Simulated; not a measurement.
# Scatterers in a Rh-Si chain started as a zigzag

Wanted: T(E), conductance and thermopower of the chain with each of a few defects.

Method: DFT PBE, plane waves, PAW; relaxation of a chain's period, in the first sound run; inputs show where later runs differ.

## (1) Starting point

The cell holds 2 atoms: 1 Rh and 1 Si. Cell: a = 9.000 Å, b = 7.500 Å, c = 4.334 Å, α = 90.0°, β = 90.0°, γ = 90.0°. Vacuum lies along a and b. The structure's axis is c.

## (2) The relaxed wire

Band widths follow the bond lengths, so the chain is relaxed first. The atoms and the third cell vector are free; the box across stays fixed as vacuum. Moments are seeded so that a magnetic state can form if it lies lower. A Fermi-Dirac smearing is set since the result may be a metal. The pressure printed is a third of the stress's trace over the whole box, vacuum included; only the stress along the axis is relaxed.

The input, input.yaml:

```yaml
crystal:
  lattice:
    - [9.0, 0.0, 0.0]
    - [0.0, 7.5, 0.0]
    - [0.0, 0.0, 4.3336833753]
  atoms:
    - { symbol: Rh, position: [0.435992769, 0.5, 0.0], spin: 1.0 }
    - { symbol: Si, position: [0.564007231, 0.5, 0.5] }
magnetization:
  spin_polarized: true
kpoints:
  mp_grid: { grid: [1, 1, 19] }
scf:
  occupations: { method: fermi_dirac, width: 0.05 }
hamiltonian:
  xc: pbe
relax:
  cell: { fix: [a, b, alpha, beta, gamma] }
  max_steps: 60
```

The run is started by

```console
$ dft run input.yaml --threads 4 --pin off --max-ram 8192MiB --backend cpu --events-out ev --progress --plain --runs-dir out
```

Numbers of over 12 decimals in the logs are rounded to 6 here.

The program printed:

```text
Engine: dft, aarch64-unknown-linux-gnu
Pseudopotentials: kind: paw
Pseudopotential: Rh, paw, valence charge 17, recommended cutoff 420 eV (normal), Rh.paw
Pseudopotential: Si, paw, valence charge 4, recommended cutoff 420 eV (normal), Si.paw
Functional definition: PBE
  parameter kappa = 0.804
  parameter beta = 0.066725
  exchange = pbe_x(kappa = kappa, mu = beta*pi^2/3)
  correlation = pbe_c(beta = beta)
Crystal: 2 atoms, lattice volume = 292.524 Å³
Basis set: ecut = 420 eV, 5737 PW (Γ), exchange–correlation on 128×108×60 points (8 copies of the dense FFT grid, shifted against one another)
Bands: 15, of which v1, the nominal top of the filled ones, is band 11 counted from 1 (10 counted from 0)
Symmetry: 4 space group operations
Space group: Pmm2 (ITA 25), of the structure as read, at distance tolerance 6.6e-5 Å
Magnetic group: BNS 25.57 (UNI 155), of the structure as read, at distance tolerance 6.6e-5 Å
k-points: 10 of 19
Non-local potential: Rh, projectors of the file, l = 0: 3, l = 1: 2, l = 2: 2, l = 3: 1
Non-local potential: Si, projectors of the file, l = 0: 2, l = 1: 2, l = 2: 2
PAW form: soft (Blöchl's): semilocal exchange-correlation on the pseudo side does not see the compensation charge
PAW one-centre angular grid: Rh, 590 points (default); XC on 64 Gauss nodes
PAW one-centre angular grid: Si, 110 points (default); XC on 64 Gauss nodes
Initial density: superposition of atomic densities (neutral atoms: chi_scale 0, normalization atom)
Starting moments: Σ|m| = 1 μB on 1 of 2 sites
Initial wavefunctions: pseudopotential atomic-orbital guess
Functional: x = pbe(κ = 0.804, μ = 0.219515), c = pbe(β = 0.066725)
SCF iter   1: F=—  HF=-7034.689946 eV  |F-HF|=—  |Δ(HF+E_count)|=         —  Δρ=1.11e-2 (↑1.01e-2 ↓1.11e-2)  dr2=1.62e0  dr2_m=6.49e-2  M=0.469 μB ∫|m|=0.837 μB  β_m=0.30  ethr=3.10e-3  ⟨swp⟩=6.0  Hψ=1833  notcnv=0
Mixer restart at iter 1: flushing history
preconditioner: auto → LDOS  [metal: Δε(μ)=0.038 eV  Ē_g=4.731 eV  σ=0.050 eV  W_gap=0.18  n_scr=26 (ndim 8)  ℏωp=7.8 eV  f_vac=0.646  D(μ)=4.47/eV (n_scr^D=20)]
spin=Collinear: LDOS preconditioning applied to the charge; magnetization (m = ρ↑ − ρ↓) channel mixes plain (no charge-response kernel on spin).
SCF iter   2: F=—  HF=-7034.417151 eV  |F-HF|=—  |Δ(HF+E_count)|=   2.73e-1  Δρ=7.95e-3 (↑5.91e-3 ↓7.95e-3)  dr2=5.81e-1  dr2_m=4.08e-2  M=0.479 μB ∫|m|=0.833 μB  β_m=0.49  ethr=3.10e-3  ⟨swp⟩=3.0  Hψ=651  notcnv=0
SCF iter   3: F=—  HF=-7034.425451 eV  |F-HF|=—  |Δ(HF+E_count)|=   8.30e-3  Δρ=3.34e-3 (↑2.52e-3 ↓3.34e-3)  dr2=5.98e-2  dr2_m=1.42e-2  M=0.439 μB ∫|m|=0.760 μB  β_m=0.65  ethr=2.76e-3  ⟨swp⟩=2.2  Hψ=505  notcnv=0
SCF iter   4: F=—  HF=-7034.497605 eV  |F-HF|=—  |Δ(HF+E_count)|=         —  Δρ=4.08e-3 (↑2.52e-3 ↓4.08e-3)  dr2=2.44e-2  dr2_m=2.75e-2  M=0.304 μB ∫|m|=0.449 μB  β_m=0.65  ethr=2.85e-4  ⟨swp⟩=3.1  Hψ=510  notcnv=0
Mixer restart at iter 4: flushing history
SCF iter   5: F=—  HF=-7034.501543 eV  |F-HF|=—  |Δ(HF+E_count)|=   3.94e-3  Δρ=2.18e-3 (↑2.18e-3 ↓1.85e-3)  dr2=3.64e-3  dr2_m=1.03e-2  M=0.302 μB ∫|m|=0.389 μB  β_m=0.82  ethr=1.16e-4  ⟨swp⟩=2.5  Hψ=640  notcnv=0
SCF iter   6: F=—  HF=-7034.507892 eV  |F-HF|=—  |Δ(HF+E_count)|=   6.35e-3  Δρ=1.74e-3 (↑8.61e-4 ↓1.74e-3)  dr2=9.68e-3  dr2_m=3.12e-3  M=0.293 μB ∫|m|=0.327 μB  β_m=0.81  ethr=1.73e-5  ⟨swp⟩=2.0  Hψ=600  notcnv=0
SCF iter   7: F=—  HF=-7034.507959 eV  |F-HF|=—  |Δ(HF+E_count)|=   6.72e-5  Δρ=6.79e-4 (↑6.79e-4 ↓4.15e-4)  dr2=1.53e-3  dr2_m=7.08e-4  M=0.298 μB ∫|m|=0.312 μB  β_m=0.90  ethr=1.73e-5  ⟨swp⟩=2.0  Hψ=622  notcnv=0
SCF iter   8: F=—  HF=-7034.509140 eV  |F-HF|=—  |Δ(HF+E_count)|=   1.18e-3  Δρ=2.40e-4 (↑2.40e-4 ↓1.98e-4)  dr2=1.03e-3  dr2_m=1.33e-5  M=0.306 μB ∫|m|=0.349 μB  β_m=0.86  ethr=7.28e-6  ⟨swp⟩=2.5  Hψ=583  notcnv=0
SCF iter   9: F=—  HF=-7034.508985 eV  |F-HF|=—  |Δ(HF+E_count)|=   1.55e-4  Δρ=1.81e-4 (↑9.71e-5 ↓1.81e-4)  dr2=1.89e-4  dr2_m=2.68e-5  M=0.307 μB ∫|m|=0.368 μB  β_m=0.82  ethr=4.91e-6  ⟨swp⟩=2.0  Hψ=541  notcnv=0
SCF iter  10: F=—  HF=-7034.509057 eV  |F-HF|=—  |Δ(HF+E_count)|=   7.21e-5  Δρ=2.97e-5 (↑2.97e-5 ↓2.87e-5)  dr2=7.90e-6  dr2_m=5.81e-7  M=0.307 μB ∫|m|=0.351 μB  β_m=0.76  ethr=8.99e-7  ⟨swp⟩=2.0  Hψ=499  notcnv=0
SCF iter  11: F=—  HF=-7034.509061 eV  |F-HF|=—  |Δ(HF+E_count)|=   4.07e-6  Δρ=1.00e-5 (↑9.02e-6 ↓1.00e-5)  dr2=1.28e-6  dr2_m=1.20e-7  M=0.306 μB ∫|m|=0.350 μB  β_m=0.86  ethr=3.76e-8  ⟨swp⟩=2.1  Hψ=506  notcnv=0
SCF iter  12: F=—  HF=-7034.509061 eV  |F-HF|=—  |Δ(HF+E_count)|=   1.35e-7  Δρ=8.26e-6 (↑8.26e-6 ↓6.24e-6)  dr2=9.74e-8  dr2_m=1.29e-7  M=0.306 μB ∫|m|=0.351 μB  β_m=0.93  ethr=6.09e-9  ⟨swp⟩=2.0  Hψ=448  notcnv=0
SCF iter  13: F=—  HF=-7034.509061 eV  |F-HF|=—  |Δ(HF+E_count)|=   2.41e-7  Δρ=1.17e-6 (↑1.17e-6 ↓9.97e-7)  dr2=6.45e-9  dr2_m=2.51e-9  M=0.306 μB ∫|m|=0.350 μB  β_m=0.96  ethr=4.64e-10  ⟨swp⟩=2.7  Hψ=573  notcnv=0
SCF iter  14: F=—  HF=-7034.509061 eV  |F-HF|=—  |Δ(HF+E_count)|=   8.11e-9  Δρ=6.09e-7 (↑4.84e-7 ↓6.09e-7)  dr2=7.94e-10  dr2_m=5.05e-10  M=0.306 μB ∫|m|=0.350 μB  β_m=0.95  ethr=3.07e-11  ⟨swp⟩=2.0  Hψ=481  notcnv=0
SCF iter  15: F=—  HF=-7034.509061 eV  |F-HF|=—  |Δ(HF+E_count)|=   1.19e-9  Δρ=2.62e-7 (↑2.62e-7 ↓1.28e-7)  dr2=7.64e-11  dr2_m=9.32e-11  M=0.306 μB ∫|m|=0.350 μB  β_m=0.98  ethr=3.78e-12  ⟨swp⟩=2.5  Hψ=549  notcnv=0
SCF iter  16: F=-7034.509061 eV  HF=-7034.509061 eV  |F-HF|=1.64e-11  |Δ(HF+E_count)|=  1.86e-10  Δρ=8.16e-8 (↑6.42e-8 ↓8.16e-8)  dr2=8.32e-12  dr2_m=1.16e-11  M=0.306 μB ∫|m|=0.350 μB  ethr=1.00e-12  ⟨swp⟩=1.0  Hψ=847  notcnv=0
SCF 1 converged in 16 iterations: F = -7034.509061 eV  dr2 = 8.32e-12
  greatest PAW one-centre occupation: 1.000 electrons in one spin orbital (limit 2), on the Rh atom at site 0 (counted from 0), in its partial waves of l = 0
relax step   1: F+E_penalty+E_count = -7034.50906121 eV  Δ(F+E_penalty+E_count) = +0.000e0 eV  max|allowed force component| = 1.827e0 eV/Å  Δτ_max = 0.0000 Å  P = -2.199 GPa  Ω = 292.524 Å³  fix = [a, b, alpha, beta, gamma]  reactions: a -1.157, b -0.047 GPa  (16 SCF iters, dr2 threshold 1.00e-7 eV, accepted)
Crystal: 2 atoms, lattice volume = 278.112 Å³
Basis set: ecut = 420 eV, 5439 PW (Γ), exchange–correlation on 128×108×60 points (8 copies of the dense FFT grid, shifted against one another)
Initial density: handed on by an earlier stage of this run
Starting moments: Σ|m| = 1 μB on 1 of 2 sites; this step starts from the density that it was given
Initial wavefunctions: those handed on with the density
[...]
relax step  12: F+E_penalty+E_count = -7036.19338734 eV  Δ(F+E_penalty+E_count) = -1.265e-2 eV  max|allowed force component| = 8.954e-2 eV/Å  Δτ_max = 0.0148 Å  P = +0.071 GPa  Ω = 177.996 Å³  energy of the carried Pulay correction = +4.969e-3 eV  fix = [a, b, alpha, beta, gamma]  reactions: a +0.304, b -0.079 GPa  (13 SCF iters, accepted)
relax step  13: F+E_penalty+E_count = -7036.19381283 eV  Δ(F+E_penalty+E_count) = -4.255e-4 eV  max|allowed force component| = 5.659e-2 eV/Å  Δτ_max = 0.0074 Å  P = -0.028 GPa  Ω = 177.423 Å³  energy of the carried Pulay correction = +4.999e-3 eV  fix = [a, b, alpha, beta, gamma]  reactions: a +0.066, b -0.076 GPa  (9 SCF iters, dr2 threshold 2.00e-7 eV, accepted)
relax step  14: F+E_penalty+E_count = -7036.19393009 eV  Δ(F+E_penalty+E_count) = -1.173e-4 eV  max|allowed force component| = 5.061e-4 eV/Å  Δτ_max = 0.0020 Å  P = +0.027 GPa  Ω = 177.411 Å³  energy of the carried Pulay correction = +5.000e-3 eV  fix = [a, b, alpha, beta, gamma]  reactions: a +0.160, b -0.077 GPa  (7 SCF iters, dr2 threshold 2.00e-7 eV, accepted)
Basis set: ecut = 420 eV, 3499 PW (Γ), exchange–correlation on 128×108×36 points (8 copies of the dense FFT grid, shifted against one another)
Initial wavefunctions: pseudopotential atomic-orbital guess (no wavefunctions were taken with the density)
iter 1 solved again at ethr=2.05e-6 eV; its pass at ethr=3.10e-3 eV (dr2=4.31e-4 eV) is discarded
SCF iter   1: F=—  HF=-7036.191770 eV  |F-HF|=—  |Δ(HF+E_count)|=         —  Δρ=1.22e-4 (↑1.22e-4 ↓1.22e-4)  dr2=3.91e-5  dr2_m=3.69e-12  M=-0.000 μB ∫|m|=0.000 μB  β_m=0.65  ethr=2.05e-6  ⟨swp⟩=3.0  Hψ=2746  notcnv=0
preconditioner: auto → Resta (q_TF=auto, 1.912 Å⁻¹)  ε∞=3.8  [insulator: Δε(μ)=0.260 eV  Ē_g=6.015 eV  σ=0.050 eV  W_gap=0.80  n_scr=20 (ndim 8)  ℏωp=10.1 eV  f_vac=0.633  D(μ)=1.04/eV (n_scr^D=4)  ε∞_Penn≈3.8  vacuum switching on, ρ_ref=2.6e-3 e/Å³]
spin=Collinear: Resta preconditioning applied to the charge; magnetization (m = ρ↑ − ρ↓) channel mixes plain (no charge-response kernel on spin).
SCF iter   2: F=—  HF=-7036.191778 eV  |F-HF|=—  |Δ(HF+E_count)|=   8.34e-6  Δρ=5.68e-5 (↑5.68e-5 ↓5.68e-5)  dr2=2.64e-5  dr2_m=7.98e-13  M=-0.000 μB ∫|m|=0.000 μB  β_m=0.37  ethr=1.86e-7  ⟨swp⟩=2.5  Hψ=502  notcnv=0
SCF iter   3: F=—  HF=-7036.191781 eV  |F-HF|=—  |Δ(HF+E_count)|=   2.46e-6  Δρ=4.17e-5 (↑4.17e-5 ↓4.17e-5)  dr2=2.46e-6  dr2_m=7.37e-13  M=-0.000 μB ∫|m|=0.000 μB  β_m=0.68  ethr=1.26e-7  ⟨swp⟩=2.3  Hψ=406  notcnv=0
SCF iter   4: F=—  HF=-7036.191790 eV  |F-HF|=—  |Δ(HF+E_count)|=   8.83e-6  Δρ=6.68e-6 (↑6.68e-6 ↓6.68e-6)  dr2=5.71e-7  dr2_m=1.19e-13  M=0.000 μB ∫|m|=0.000 μB  β_m=0.84  ethr=1.17e-8  ⟨swp⟩=2.2  Hψ=454  notcnv=0
SCF iter   5: F=—  HF=-7036.191790 eV  |F-HF|=—  |Δ(HF+E_count)|=   4.76e-7  Δρ=2.78e-6 (↑2.78e-6 ↓2.78e-6)  dr2=7.78e-8  dr2_m=1.50e-14  M=-0.000 μB ∫|m|=0.000 μB  β_m=0.79  ethr=2.72e-9  ⟨swp⟩=2.0  Hψ=428  notcnv=0
SCF iter   6: F=—  HF=-7036.191790 eV  |F-HF|=—  |Δ(HF+E_count)|=  8.64e-10  Δρ=6.20e-7 (↑6.20e-7 ↓6.19e-7)  dr2=3.14e-9  dr2_m=2.21e-14  M=-0.000 μB ∫|m|=0.000 μB  β_m=0.89  ethr=3.70e-10  ⟨swp⟩=2.2  Hψ=448  notcnv=0
SCF iter   7: F=—  HF=-7036.191790 eV  |F-HF|=—  |Δ(HF+E_count)|=   2.47e-9  Δρ=1.91e-7 (↑1.90e-7 ↓1.91e-7)  dr2=4.28e-10  dr2_m=7.64e-15  M=-0.000 μB ∫|m|=0.000 μB  β_m=0.95  ethr=1.49e-11  ⟨swp⟩=2.4  Hψ=458  notcnv=0
SCF iter   8: F=—  HF=-7036.191790 eV  |F-HF|=—  |Δ(HF+E_count)|=  4.00e-11  Δρ=1.19e-7 (↑1.19e-7 ↓1.18e-7)  dr2=1.66e-10  dr2_m=4.31e-16  M=-0.000 μB ∫|m|=0.000 μB  β_m=0.91  ethr=2.04e-12  ⟨swp⟩=2.0  Hψ=438  notcnv=0
SCF iter   9: F=—  HF=-7036.191790 eV  |F-HF|=—  |Δ(HF+E_count)|=  1.12e-10  Δρ=5.46e-8 (↑5.46e-8 ↓5.44e-8)  dr2=3.48e-11  dr2_m=4.87e-17  M=0.000 μB ∫|m|=0.000 μB  β_m=0.96  ethr=1.00e-12  ⟨swp⟩=2.0  Hψ=366  notcnv=0
SCF iter  10: F=—  HF=-7036.191790 eV  |F-HF|=—  |Δ(HF+E_count)|=  3.91e-11  Δρ=1.03e-8 (↑1.03e-8 ↓1.03e-8)  dr2=1.43e-12  dr2_m=1.33e-17  M=0.000 μB ∫|m|=0.000 μB  β_m=0.98  ethr=1.00e-12  ⟨swp⟩=2.4  Hψ=412  notcnv=0
SCF iter  11: F=-7036.191790 eV  HF=-7036.191790 eV  |F-HF|=3.64e-12  |Δ(HF+E_count)|=  1.82e-12  Δρ=1.10e-9 (↑1.10e-9 ↓1.10e-9)  dr2=1.54e-14  dr2_m=5.75e-19  M=0.000 μB ∫|m|=0.000 μB  ethr=1.00e-12  ⟨swp⟩=4.0  Hψ=1171  notcnv=0
the starting moments were not kept: the SCF closed with an absolute magnetisation of 1.1e-9 μB, where they sum to 1 μB in size (1 site). That is at most 0.1 of that sum. Measured as dr2_m measures the in/out step, that magnetisation stands 1.7e-19 eV from none, at or under the dr2_threshold of 2.0e-11 eV: it is no larger than a step whose dr2_m would equal this threshold.
SCF 15 converged in 11 iterations: F = -7036.191790 eV  dr2 = 1.54e-14
relax step  15: F+E_penalty+E_count = -7036.19179009 eV  Δ(F+E_penalty+E_count) = +2.140e-3 eV  max|allowed force component| = 8.702e-4 eV/Å  Δτ_max = 0.0000 Å  P = +0.024 GPa  Ω = 177.411 Å³  fix = [a, b, alpha, beta, gamma]  reactions: a +0.159, b -0.081 GPa  stress off target by 5.77e-3 GPa on what of the cell is left free  SCF on the basis re-selected at this cell (its energy is not comparable with the rows above)  (11 SCF iters)
basis re-selected at this cell: Δ(F+E_penalty+E_count) = +2.140e-3 eV, ΔP = -0.003 GPa vs the last step (what re-selecting the basis moved, of the pressure what is left beyond the Pulay correction that the steps carried, after the strain that the cell walked since its last selection, with what the two solves' SCF thresholds leave and, on support functions, any second-order correction that the steps lacked; it is no measure of the basis error at this ecutwfc). The dense FFT grid was sized anew with the basis: this SCF ran on 64×54×18 points, the steps before it on 64×54×30, so part of this shift can come from that change (see relax.cell in the input reference). [rest of the remark cut]
SCF converged after 11 iterations
Magnetization: 0.0000 μB (10.5000 up, 10.5000 down)
Absolute magnetization: 0.0000 μB (∫|ρ↑−ρ↓|, with the PAW one-centre terms)
Spin contamination: 0.0000 ħ² per cell (⟨S²⟩ above its minimum at these occupations)
Per-site moments (μB) at R_I (Å): [(-9.182284982358087e-11, 0.923822), (1.518451261087662e-10, 0.923822)]
Free energy (F): -7036.191790 eV
Harris-Foulkes:  -7036.191790 eV  (|F-HF|=3.64e-12)
Internal energy: -7036.182487 eV  (E = F + TS)
E sigma→0 (E₀):  -7036.187138 eV
Entropy (-TS):   -0.009303 eV (-4.652 meV/atom)
Fermi energy:    -1.321312 eV
--- Per-component energies (eV) ---
  E_band       = -493.501484
  E_kinetic    = 613.212696
  E_local      = -5883.960302  (includes V_loc(G=0)·N_el)
  E_nonlocal   = 385.547743
  E_hartree    = 2494.658814
  E_xc         = -274.231607
  E_vxc        = -321.061727  (∫ρ·V_xc dr)
  E_paw        = -4101.268548  (= ΣΔE_a)
  E_vpaw       = -276.558405  (= ΣTr[D̂ρ^β])
  E_aug_tail   = 0.000875  (compensation charges beyond the density's cutoff)
  E_ewald      = -270.142159
  E_smearing   = -0.009303  (= −TS)
  E_closure    = -0.000000  (closes the sum)
  Σ components = -7036.191790   (vs F -7036.191790, Δ=0.00e0)
--- Forces (eV/Å), atoms counted from 1 ---
  atom   1  Rh    -0.00088044     0.00000000     0.00000000
  atom   2  Si     0.00086003     0.00000000     0.00000000
  max |Σ_I F_I| component: 2.04e-5 eV/Å
--- Stress (GPa, compression-positive) ---
        0.159320       0.000000       0.000000
        0.000000      -0.080610       0.000000
        0.000000       0.000000      -0.005767
  P = ⅓ Tr σ = 0.0243 GPa (0.243 kbar)
--- Relaxed structure (14 steps of the walk, 13 accepted, 1 SCFs on fresh bases) ---
  F+E_penalty+E_count = -7036.19179009 eV   max|allowed force component| = 8.702e-4 eV/Å   (the final SCF, on the basis selected at the relaxed cell)
  cell:  # Å, volume = 177.4109 Å³
    - [9.0, 0.0, 0.0]
    - [0.0, 7.5, 0.0]
    - [0.0, 0.0, 2.628310]
  atoms:
    - { symbol: Rh, position: [0.399252, 0.5, 0.0] }
    - { symbol: Si, position: [0.600748, 0.5, 0.5] }
```

Run time: 42 s. Hardware: 4 threads of Arm Neoverse V2, shared host; peak memory 0.55 GiB.

Step by step:

| step | energy less that of the first step (eV) | largest force component (eV/Å) | pressure (GPa) | volume (Å³) |
| --- | --- | --- | --- | --- |
| 1 | 0.0000 | 1.8271 | -2.20 | 292.52 |
| 2 | -0.7464 | 0.5235 | -0.98 | 278.11 |
| 3 | -0.8077 | 1.1174 | 0.59 | 263.85 |
| 4 | -0.8809 | 0.1556 | -0.17 | 262.43 |
| 5 | -0.9531 | 0.2870 | -0.21 | 253.22 |
| 6 | -1.0980 | 0.3191 | -0.73 | 238.95 |
| 7 | -1.2056 | 0.4940 | -0.73 | 224.93 |
| 8 | -1.3129 | 0.4699 | -0.20 | 210.68 |
| 9 | -1.5366 | 0.0559 | -0.71 | 196.36 |
| 10 | -1.6717 | 0.0688 | -0.18 | 182.10 |
| 11 | -1.6635 | 0.2658 | 0.18 | 172.28 |
| 12 | -1.6843 | 0.0895 | 0.07 | 178.00 |
| 13 | -1.6848 | 0.0566 | -0.03 | 177.42 |
| 14 | -1.6849 | 0.0005 | 0.03 | 177.41 |
| 15* | -1.6827 | 0.0009 | 0.02 | 177.41 |

Relaxation steps marked * repeat the geometry before them on a plane-wave basis chosen anew for their cell, so energy and pressure can jump there. Relaxation step 11 was tried and not accepted.

Forces are held to the 4 operations that the run works with; a distortion that breaks them can't arise in this run.

| cell as run | before | after | change |
| --- | --- | --- | --- |
| c (Å) | 4.334 | 2.628 | -39.4 % |

The atoms that moved most (Å, along periodic axes as changes of fractional coordinates times the final cell, across vacuum about the mean position):

| atom | dx | dy | dz | length |
| --- | --- | --- | --- | --- |
| Rh1 | -0.331 | 0.000 | 0.000 | 0.331 |
| Si2 | 0.331 | 0.000 | 0.000 | 0.331 |

The relaxed structure:

```xyz
2
Lattice="9.0000 0.0000 0.0000 0.0000 7.5000 0.0000 0.0000 0.0000 2.6283" Properties=species:S:1:pos:R:3
Rh    3.5933    3.7500    0.0000
Si    5.4067    3.7500    1.3142
```

Numbers from this step:

```yaml
energy_at_zero_smearing: -7036.1871 eV
cell_length_along_the_wire: 2.628 Å
```

The cell's length comes to 2.628 Å with no moment. That is -39 % against the start, more than a small adjustment.

(Part 1 of 3 ends here.)

[Logs are printed without paths, hosts, clocks, repeated set-up lines and the standing remarks that a program may print on its own settings, such as how far it seeks lower states.]

[Hosts, paths, dates, database ids (printed as entryN), source tags and the programs' standing remarks are cut or masked in the printed files.]
